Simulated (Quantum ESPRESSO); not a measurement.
**Core-hole calculation of the C K edge in ZnCo3C (Pm-3m)**

What does one-electron theory with a core hole give for the C K edge of ZnCo3C (Pm-3m)?

Calculated with Quantum ESPRESSO 7.5; X-ray absorption near-edge structure, plane-wave PAW PBEsol, one-electron final states by a Lanczos continued fraction.

**1. Set-up**

The structure is cubic, space group Pm-3m (No. 221). The conventional cell has a = 3.727 Å, b = 3.727 Å, c = 3.727 Å, α = 90.00°, β = 90.00°, γ = 90.00°. Zn has 12 Co at 2.64 Å nearest. Nearest to Co lie 2 C at 1.86 Å and 4 Zn at 2.64 Å and 8 Co at 2.64 Å. Nearest to C lie 6 Co at 1.86 Å. Farther neighbours are not listed.

**2. Ground state of the crystal**

A plain self-consistent run shows whether there is a gap and which moments survive; both decide the set-up of the core-hole run.

scf.in reads:

```
&control
   calculation='scf', prefix='x', pseudo_dir='../pp', outdir='tmp', tprnfor=.true.
/
&system
   ibrav=0, nat=5, ntyp=3, nbnd=31
   ecutwfc=45, ecutrho=360
   occupations='smearing', smearing='mv', degauss=0.015
   nspin=2
   starting_magnetization(2)=0.33
/
&electrons
   conv_thr=5.0e-08, electron_maxstep=120
   mixing_beta=0.3, mixing_mode='local-TF'
/
ATOMIC_SPECIES
Zn 1.0 Zn.pbesol-dn-kjpaw.UPF
Co 1.0 Co.pbesol-n-kjpaw.UPF
C3 1.0 C.pbesol-n-kjpaw.UPF
CELL_PARAMETERS angstrom
  3.72695436 0.00000000 0.00000000
  0.00000000 3.72695436 0.00000000
  0.00000000 0.00000000 3.72695436
ATOMIC_POSITIONS crystal
Zn   0.00000000 0.00000000 0.00000000
Co   0.50000000 0.00000000 0.50000000
Co   0.50000000 0.50000000 0.00000000
Co   0.00000000 0.50000000 0.50000000
C3   0.50000000 0.50000000 0.50000000
K_POINTS automatic
7 7 7 0 0 0
```

Zn.pbesol-dn-kjpaw.ld1.in reads:

```
&input
   title='Zn', zed=30., rel=1, iswitch=3, dft='PBESOL',
   config='[Ar] 4s2 4p0.3 3d9.7'
/
&inputp
   file_pseudopw='Zn.pbesol-dn-kjpaw.UPF', author='',
   lpaw=.true.,
   pseudotype=3,
   lloc=-1,
   rcloc=1.9,
   which_augfun='PSQ',
   rmatch_augfun_nc=.true.,
   nlcc=.true.,
   new_core_ps=.true.,
   rcore=1.0,
   tm=.true.,
   lgipaw_reconstruction=.true., use_paw_as_gipaw=.true.
/
6
4S  1  0  2.00  0.00  1.20  2.20  0.0
4S  1  0  0.00  6.10  1.20  2.20  0.0
4P  2  1  0.30  0.00  1.20  2.20  0.0
4P  2  1  0.00  6.30  1.20  2.20  0.0
3D  3  2  9.70  0.00  1.20  1.70  0.0
3D  3  2  0.00 -0.80  1.20  1.70  0.0
```

Co.pbesol-n-kjpaw.ld1.in reads:

```
&input
   title='Co', zed=27., rel=1, iswitch=3, dft='PBESOL',
   config='[Ar] 4s2 4p0 3d7'
/
&inputp
   file_pseudopw='Co.pbesol-n-kjpaw.UPF', author='',
   lpaw=.true.,
   pseudotype=3,
   lloc=-1,
   rcloc=1.9,
   which_augfun='PSQ',
   rmatch_augfun_nc=.true.,
   nlcc=.true.,
   new_core_ps=.true.,
   rcore=1.2,
   tm=.true.,
   lgipaw_reconstruction=.true., use_paw_as_gipaw=.true.
/
6
4S  1 0 2.00  0.00  1.30  2.20  0.0
4S  1 0 0.00  6.30  1.30  2.20  0.0
4P  2 1 0.00  0.00  1.30  2.20  0.0
4P  2 1 0.00  6.50  1.30  2.20  0.0
3D  3 2 7.00  0.00  1.30  1.80  0.0
3D  3 2 0.00 -0.20  1.30  1.80  0.0
```

C.pbesol-n-kjpaw.ld1.in reads:

```
&input
   title='C', zed=6., rel=1, iswitch=3, dft='PBESOL',
   config='[He] 2s2 2p2'
/
&inputp
   file_pseudopw='C.pbesol-n-kjpaw.UPF', author='',
   lpaw=.true.,
   pseudotype=3,
   lloc=-1,
   rcloc=0.9,
   which_augfun='PSQ',
   rmatch_augfun_nc=.true.,
   nlcc=.true.,
   new_core_ps=.true.,
   rcore=0.7,
   tm=.true.,
   lgipaw_reconstruction=.true., use_paw_as_gipaw=.true.
/
4
2S  1  0  2.00  0.00  1.00  1.20  0.0
2S  1  0  0.00  3.00  1.00  1.20  0.0
2P  2  1  2.00  0.00  0.90  1.40  0.0
2P  2  1  0.00  0.05  0.90  1.40  0.0
```

The run is started by

```sh
$ OMP_NUM_THREADS=1 mpirun --oversubscribe --bind-to none -np 4 pw.x -nk 4 -in scf.in > scf.out
```

What it wrote:

```text
     [... banner and references ...]
using ibrav=0 with symmetry is DISCOURAGED, use correct ibrav instead

     G-vector sticks info
     --------------------

     Using Slab Decomposition

     bravais-lattice index     =            0
     lattice parameter (alat)  =       7.0429  a.u.
     unit-cell volume          =     349.3485 (a.u.)^3
     number of atoms/cell      =            5
     number of atomic types    =            3
     number of electrons       =        43.00
     number of Kohn-Sham states=           31
     kinetic-energy cutoff     =      45.0000  Ry
     charge density cutoff     =     360.0000  Ry
     scf convergence threshold =      5.0E-08
     mixing beta               =       0.3000
     number of iterations used =            8  local-TF  mixing
     Exchange-correlation= SLA  PW   PSX  PSC
                           (   1   4  10   8   0   0   0)

     celldm(1)=   7.042923  celldm(2)=   0.000000  celldm(3)=   0.000000
     celldm(4)=   0.000000  celldm(5)=   0.000000  celldm(6)=   0.000000

     crystal axes: (cart. coord. in units of alat)
               a(1) = (   1.000000   0.000000   0.000000 )
               a(2) = (   0.000000   1.000000   0.000000 )
               a(3) = (   0.000000   0.000000   1.000000 )

     reciprocal axes: (cart. coord. in units 2 pi/alat)
               b(1) = (  1.000000  0.000000  0.000000 )
               b(2) = (  0.000000  1.000000  0.000000 )
               b(3) = (  0.000000  0.000000  1.000000 )

     PseudoPot. #1 for Zn:     Pseudo is Projector augmented-wave + core cor, Zval = 12.0

     PseudoPot. #2 for Co:     Pseudo is Projector augmented-wave + core cor, Zval =  9.0

     ../pp/C.pbesol-n-kjpaw.UPF
     Pseudo is Projector augmented-wave + core cor, Zval =  4.0
     Shape of augmentation charge: PSQ
     Using radial grid of 1073 points,  4 beta functions with:
                l(1) =   0
                l(2) =   0
                l(3) =   1
                l(4) =   1
     Q(r) pseudized with 0 coefficients

     atomic species   valence    mass     pseudopotential
     Zn               12.00     1.00000     Zn( 1.00)
     Co                9.00     1.00000     Co( 1.00)
     C3                4.00     1.00000     C ( 1.00)

     Starting magnetic structure
     atomic species   magnetization
     Zn              0.000
     Co              0.330
     C3              0.000

     48 Sym. Ops., with inversion, found

   Cartesian axes

     site n.     atom                  positions (alat units)
         1        Zn     tau(   1) = (   0.0000000   0.0000000   0.0000000  )
         2        Co     tau(   2) = (   0.5000000   0.0000000   0.5000000  )
         3        Co     tau(   3) = (   0.5000000   0.5000000   0.0000000  )
         4        Co     tau(   4) = (   0.0000000   0.5000000   0.5000000  )
         5        C3     tau(   5) = (   0.5000000   0.5000000   0.5000000  )

     number of k points=    20  Marzari-Vanderbilt smearing, width (Ry)=  0.0150
                       cart. coord. in units 2pi/alat
        k(    1) = (   0.0000000   0.0000000   0.0000000), wk =   0.0029155
        k(    2) = (   0.0000000   0.0000000   0.1428571), wk =   0.0174927
        k(    3) = (   0.0000000   0.0000000   0.2857143), wk =   0.0174927
        k(    4) = (   0.0000000   0.0000000   0.4285714), wk =   0.0174927
        k(    5) = (   0.0000000   0.1428571   0.1428571), wk =   0.0349854
[...]
k(   18) = (   0.2857143   0.2857143   0.4285714), wk =   0.0699708
        k(   19) = (   0.2857143   0.4285714   0.4285714), wk =   0.0699708
        k(   20) = (   0.4285714   0.4285714   0.4285714), wk =   0.0233236

     Dense  grid:    40339 G-vectors     FFT dimensions: (  45,  45,  45)

     Smooth grid:    14243 G-vectors     FFT dimensions: (  32,  32,  32)

     Generating pointlists ...
[...]
total magnetization       =     1.18 Bohr mag/cell
     absolute magnetization    =     1.47 Bohr mag/cell

     iteration # 18     ecut=    45.00 Ry     beta= 0.30
     Davidson diagonalization with overlap
     ethr =  2.41E-09,  avg # of iterations =  1.4

     total energy              =    -737.87284954 Ry
     estimated scf accuracy    <       0.00000012 Ry

     total magnetization       =     1.18 Bohr mag/cell
     absolute magnetization    =     1.47 Bohr mag/cell

     iteration # 19     ecut=    45.00 Ry     beta= 0.30
     Davidson diagonalization with overlap
     ethr =  2.84E-10,  avg # of iterations =  2.0

     Magnetic moment per site  (integrated on atomic sphere of radius R)
     atom   1 (R=0.292)  charge= 10.7208  magn= -0.0246
     atom   2 (R=0.206)  charge=  6.2485  magn=  0.4137
     atom   3 (R=0.206)  charge=  6.2485  magn=  0.4137
     atom   4 (R=0.206)  charge=  6.2485  magn=  0.4137
     atom   5 (R=0.206)  charge=  2.8564  magn= -0.0392

     End of self-consistent calculation

 ------ SPIN UP ------------

          k = 0.0000 0.0000 0.0000 (  1791 PWs)   bands (ev):

    -0.8161   5.8216   6.2831   6.2831   6.4949   6.4949   6.4949   9.7070
     9.7070   9.7070   9.8380   9.8380   9.8380  10.5998  10.5998  11.9026
    11.9026  12.3883  12.3883  12.3883  12.8987  12.8987  12.8987  13.0704
    16.8407  17.9847  17.9847  17.9847  20.0519  20.0519  25.8792

          k = 0.0000 0.0000 0.1429 (  1795 PWs)   bands (ev):

    -0.6734   5.8958   6.3091   6.3356   6.4911   6.4911   6.5074   8.9192
     9.3569   9.3569   9.8452  10.1131  10.1131  10.5393  10.6992  11.9011
[...]
16.7539  17.6518  18.1850  18.1850  20.1264  21.1839  24.9063

          k = 0.0000 0.0000 0.2857 (  1791 PWs)   bands (ev):

[...]
16.7853  17.4372  18.6032  18.6032  20.3745  23.2763  23.2766

          k = 0.0000 0.0000 0.4286 (  1779 PWs)   bands (ev):

[...]
16.9242  17.3508  18.8864  18.8864  20.8331  21.9879  23.4906

          k = 0.0000 0.1429 0.1429 (  1785 PWs)   bands (ev):

[...]
16.5498  17.8596  17.8856  18.3901  20.8265  21.7771  23.4636

[...]
------ SPIN DOWN ----------

[...]
k = 0.2857 0.2857 0.4286 (  1777 PWs)   bands (ev):

[...]
15.8057  16.1381  17.4264  19.5255  21.7526  22.7315  23.1975

          k = 0.2857 0.4286 0.4286 (  1777 PWs)   bands (ev):

[...]
15.6254  16.5613  16.8413  18.2667  22.1973  23.5731  23.6744

          k = 0.4286 0.4286 0.4286 (  1781 PWs)   bands (ev):

     1.7830   5.5714   5.5714   5.6952   6.7160   6.7160   6.8972   6.9623
     6.9623   8.2976  10.9808  11.3270  11.3270  11.6352  11.6352  11.7528
    11.8395  11.8395  12.0551  13.0237  13.0237  13.5069  13.7164  13.7164
    15.8852  15.8852  16.0259  17.0816  23.7574  24.1871  24.1871

     the Fermi energy is    13.1225 ev

!    total energy              =    -737.87284957 Ry
     total all-electron energy =    -12018.616844 Ry
     estimated scf accuracy    <       0.00000005 Ry
     smearing contrib. (-TS)   =       0.00362823 Ry
     internal energy E=F+TS    =    -737.87647780 Ry

     The total energy is F=E-TS. E is the sum of the following terms:
     one-electron contribution =     -53.95944135 Ry
     hartree contribution      =      86.53459577 Ry
     xc contribution           =    -148.28032432 Ry
     ewald contribution        =    -270.01821925 Ry
     one-center paw contrib.   =    -352.15308865 Ry

     total magnetization       =     1.18 Bohr mag/cell
     absolute magnetization    =     1.46 Bohr mag/cell

     convergence has been achieved in  19 iterations

     Forces acting on atoms (cartesian axes, Ry/au):

     atom    1 type  1   force =     0.00000000    0.00000000    0.00000000
     atom    2 type  2   force =     0.00000000    0.00000000    0.00000000
     atom    3 type  2   force =     0.00000000    0.00000000    0.00000000
     atom    4 type  2   force =     0.00000000    0.00000000    0.00000000
     atom    5 type  3   force =     0.00000000    0.00000000    0.00000000

     Total force =     0.000000     Total SCF correction =     0.000000

     XML data file, charge density, pseudopotentials, collected wavefunctions

=------------------------------------------------------------------------------=
   JOB DONE.
=------------------------------------------------------------------------------=
Note: The following floating-point exceptions are signalling: IEEE_DENORMAL
Note: The following floating-point exceptions are signalling: IEEE_DENORMAL
Note: The following floating-point exceptions are signalling: IEEE_DENORMAL
```

It took 40 s on 4 MPI ranks of Intel Xeon Platinum 8259CL at 2.50GHz (Skylake/Cascade Lake), shared host; peak memory 0.14 GiB.

Absorbing atoms carry a label of their own (element plus a letter or digit), as the spectrum program needs them as separate species.

The mesh shows no gap, so the system is treated as a metal and the core electron is put at the Fermi level (neutral cell).

Site moments (μB): -0.02, 0.41, 0.41, 0.41, -0.04.

**3. Spectrum without a core hole, C atom 5**

Without a hole the spectrum is the empty density of states of the right symmetry on the absorber, weighted by matrix elements. It needs only the small cell and serves as the baseline.

The absorber has 6 Co at 1.86 Å (octahedral, site symmetry m-3m).

xspectra.in reads:

```
&input_xspectra
   calculation='xanes_dipole', edge='K'
   prefix='x', outdir='tmp', xiabs=3, xe0=13.1225
   xonly_plot=.false., x_save_file='xanes.sav'
   xniter=3000, xcheck_conv=20, xerror=0.005
   xcoordcrys=.false., xepsilon(1)=1, xepsilon(2)=0, xepsilon(3)=0
/
&plot
   xnepoint=413, xemin=-10, xemax=45, terminator=.true., cut_occ_states=.true.
   xgamma=0.4
/
&pseudos
   filecore='../C.wfc'
/
&cut_occ
   cut_desmooth=0.1, cut_stepl=0.05, cut_stepu=0.05, cut_ierror=1e-5
/
8 8 8 0 0 0
```

The run is started by

```sh
$ OMP_NUM_THREADS=1 mpirun --oversubscribe --bind-to none -np 4 xspectra.x -nk 4 -in xspectra.in > xspectra.out
```

What it wrote:

```text
     [... banner and references ...]
Reading input_file

     calculation: xanes_dipole

     xepsilon  [cartesian coordinates]:   1.000000   0.000000   0.000000

     xonly_plot: FALSE
        => complete calculation: Lanczos + spectrum plot

     filecore (core-wavefunction file): ../C.wfc

     main plot parameters:
        cut_occ_states: TRUE
        gamma_mode:  constant
        -> using xgamma [eV]:  0.40
        xemin [eV]: -10.00
        xemax [eV]:  45.00
        xnepoint:  413
        xe0 [eV]:  13.122500 (energy zero read in input file)

[...]
xemin [eV]: -10.00
        xemax [eV]:  45.00
        xnepoint:  413
        constant broadening parameter [eV]:    0.400
        Core level energy [eV]:  -284.2
         (from electron binding energy of neutral atoms in X-ray data booklet)

     Cross-section successfully written in xanes.dat

     ... End STEP 2 ...

                                END JOB XSpectra

Note: The following floating-point exceptions are signalling: IEEE_DENORMAL
Note: The following floating-point exceptions are signalling: IEEE_DENORMAL
Note: The following floating-point exceptions are signalling: IEEE_DENORMAL
Note: The following floating-point exceptions are signalling: IEEE_DENORMAL
```

Wall time 73 s (4 MPI ranks); peak memory 0.14 GiB.

The C K spectrum, C atom 5, no core hole (energy from the energy zero of the input (xe0, at the border of filled and empty states); intensity scaled to a mean of 1 over the first 20 eV; the points at xe0, where the cut of filled states can leave a spike, are interpolated):

```csv
E (eV),intensity
-2.0,0.06
-1.4,0.09
-0.8,0.14
-0.2,0.35
0.4,0.78
1.0,1.17
1.6,1.18
2.2,1.08
2.8,1.01
3.4,1.11
4.0,1.07
4.6,1.59
5.2,1.86
5.8,1.22
6.4,0.81
7.0,0.78
7.6,0.69
8.2,0.80
8.8,0.95
9.4,1.38
10.0,1.54
10.6,1.12
11.2,0.78
11.8,0.57
12.4,0.41
13.0,0.41
13.6,0.47
14.2,0.55
14.8,0.59
15.4,0.61
16.0,0.70
16.6,0.94
17.2,1.17
17.8,1.62
18.4,1.64
19.0,1.70
19.6,0.92
20.2,0.66
20.8,0.64
21.4,0.62
22.0,0.60
22.6,0.67
23.2,0.68
23.8,0.54
24.4,0.58
25.0,0.71
25.6,0.72
26.2,0.62
26.8,0.64
27.4,0.66
28.0,0.52
28.6,0.44
29.2,0.44
29.8,0.46
30.4,0.48
31.0,0.67
31.6,0.81
```

Main maxima below 24 eV (height): 1.2 eV (1.20), 3.3 eV (1.13), 5.1 eV (1.87), 9.9 eV (1.55), 19.0 eV (1.72) and 22.8 eV (0.70). A K edge sees empty p states; the first features are C p mixed into the empty d states of the Co neighbours, and the broad ones above probably into the cations' higher empty bands.

**4. Another broadening**

The final state's lifetime shortens with energy, so measured features broaden above the edge; the saved Lanczos coefficients are redrawn with a width that grows.

xspectra_plot.in reads:

```
&input_xspectra
   calculation='xanes_dipole', edge='K'
   prefix='x', outdir='tmp', xiabs=3, xe0=13.1225
   xonly_plot=.true., x_save_file='xanes.sav'
   xniter=3000, xcheck_conv=20, xerror=0.005
   xcoordcrys=.false., xepsilon(1)=1, xepsilon(2)=0, xepsilon(3)=0
/
&plot
   xnepoint=413, xemin=-10, xemax=45, terminator=.true., cut_occ_states=.true.
   gamma_mode='variable', gamma_energy(1)=4, gamma_energy(2)=25, gamma_value(1)=0.3, gamma_value(2)=2.5
/
&pseudos
   filecore='../C.wfc'
/
&cut_occ
   cut_desmooth=0.1, cut_stepl=0.05, cut_stepu=0.05, cut_ierror=1e-5
/
8 8 8 0 0 0
```

The run is started by

```sh
$ OMP_NUM_THREADS=1 xspectra.x -in xspectra_plot.in > xspectra_plot.out
```

What it wrote:

```text
     [... banner and references ...]
Reading input_file
     -------------------------------------------------------------------------

     calculation: xanes_dipole

     xonly_plot: TRUE
        => only the spectrum plot

     main plot parameters:
        cut_occ_states: TRUE
        gamma_mode:  variable
        -> first, constant up to point ( 4.00, 0.30) [eV]
        -> then, linear up to point (25.00, 2.50) [eV]
        -> finally, constant up to xemax
        xemin [eV]: -10.00
        xemax [eV]:  45.00
        xnepoint:  413
[...]
xemin [eV]: -10.00
        xemax [eV]:  45.00
        xnepoint:  413
        energy-dependent broadening parameter:
         -> first, constant up to point ( 4.00, 0.30) [eV]
         -> then, linear up to point (25.00, 2.50) [eV]
         -> finally, constant up to xemax
        Core level energy [eV]:  -284.2
         (from electron binding energy of neutral atoms in X-ray data booklet)

     Cross-section successfully written in xanes.dat

     -------------------------------------------------------------------------
                                END JOB XSpectra
     -------------------------------------------------------------------------
[key lines of the parts left out:]
Fermi level [eV]:  13.4604
```

It took 12 s on 1 MPI rank; peak memory 0.11 GiB.

With a Lorentzian half width 0.3 eV up to 4 eV, rising linearly to 2.5 eV at 25 eV, the maxima are 1.2 eV (1.31), 3.3 eV (1.23), 5.1 eV (1.93), 9.8 eV (1.25) and 18.2 eV (1.13).

**5. Supercell without a hole, the energy reference**

The photon energy needs a difference of total energies, so the cell and mesh of the coming hole run are first run without a hole.

scf.in reads:

```
&control
   calculation='scf', prefix='x', pseudo_dir='../pp', outdir='tmp', tprnfor=.true.
/
&system
   ibrav=0, nat=10, ntyp=3, nbnd=62
   ecutwfc=45, ecutrho=360
   occupations='smearing', smearing='mv', degauss=0.015
   nspin=2
   starting_magnetization(2)=0.33
/
&electrons
   conv_thr=1.0e-07, electron_maxstep=120
   mixing_beta=0.3, mixing_mode='local-TF'
/
ATOMIC_SPECIES
Zn 1.0 Zn.pbesol-dn-kjpaw.UPF
Co 1.0 Co.pbesol-n-kjpaw.UPF
C 1.0 C.pbesol-n-kjpaw.UPF
CELL_PARAMETERS angstrom
  3.72695436 0.00000000 3.72695436
  0.00000000 3.72695436 3.72695436
  -3.72695436 0.00000000 3.72695436
ATOMIC_POSITIONS crystal
Zn   0.00000000 0.00000000 0.00000000
Zn   0.50000000 0.00000000 0.50000000
Co   0.50000000 0.00000000 0.00000000
Co   0.00000000 0.00000000 0.50000000
Co   0.00000000 0.50000000 0.50000000
Co   0.50000000 0.50000000 0.00000000
Co   0.00000000 0.50000000 0.00000000
Co   0.50000000 0.50000000 0.50000000
C    0.25000000 0.50000000 0.75000000
C    0.75000000 0.50000000 0.25000000
K_POINTS automatic
7 7 7 0 0 0
```

The run is started by

```sh
$ OMP_NUM_THREADS=1 mpirun --oversubscribe --bind-to none -np 4 pw.x -nk 4 -in scf.in > scf.out
```

What it wrote:

```text
     [... banner and references ...]
[banner, memory and clock lines left out]
Found identity + ( -0.5000  0.0000 -0.5000) symmetry
     This is a supercell, fractional translations are disabled
     using ibrav=0 with symmetry is DISCOURAGED, use correct ibrav instead

     G-vector sticks info

     bravais-lattice index     =            0
     lattice parameter (alat)  =       9.9602  a.u.
[...]
Total force =     0.000000     Total SCF correction =     0.000000

     XML data file, charge density, pseudopotentials, collected wavefunctions

Note: The following floating-point exceptions are signalling: IEEE_DENORMAL
Note: The following floating-point exceptions are signalling: IEEE_DENORMAL
Note: The following floating-point exceptions are signalling: IEEE_DENORMAL
Note: The following floating-point exceptions are signalling: IEEE_DENORMAL
[key lines of the parts left out:]
!    total energy              =   -1475.74572386 Ry
total magnetization       =     2.34 Bohr mag/cell
the Fermi energy is    13.1230 ev
convergence has been achieved in  19 iterations
```

It took 2.4 min on 4 MPI ranks; peak memory 0.23 GiB; 9.4 min of CPU time.

Reference energy: -327043.225 eV with the cores included.

(Part 1 of 3 ends here.)

[Banner, clock and machine lines of the logs are left out without a mark of their own.]

[Logs are printed without paths, hosts, clocks, repeated set-up lines and the standing remarks that a program may print on its own settings, such as how far it seeks lower states.]

[Hosts, paths, dates, database ids (printed as entryN), source tags and the programs' standing remarks are cut or masked in the printed files.]

[Lists of maxima count a maximum above −3 eV only where it reaches 4 % of the highest in the window and stands out from its surroundings by 2 % of it (1.5 % where it reaches 55 %); shoulders and weaker maxima are passed over, and of the rest the first, up to two pre-edge ones and the few strongest are named.]
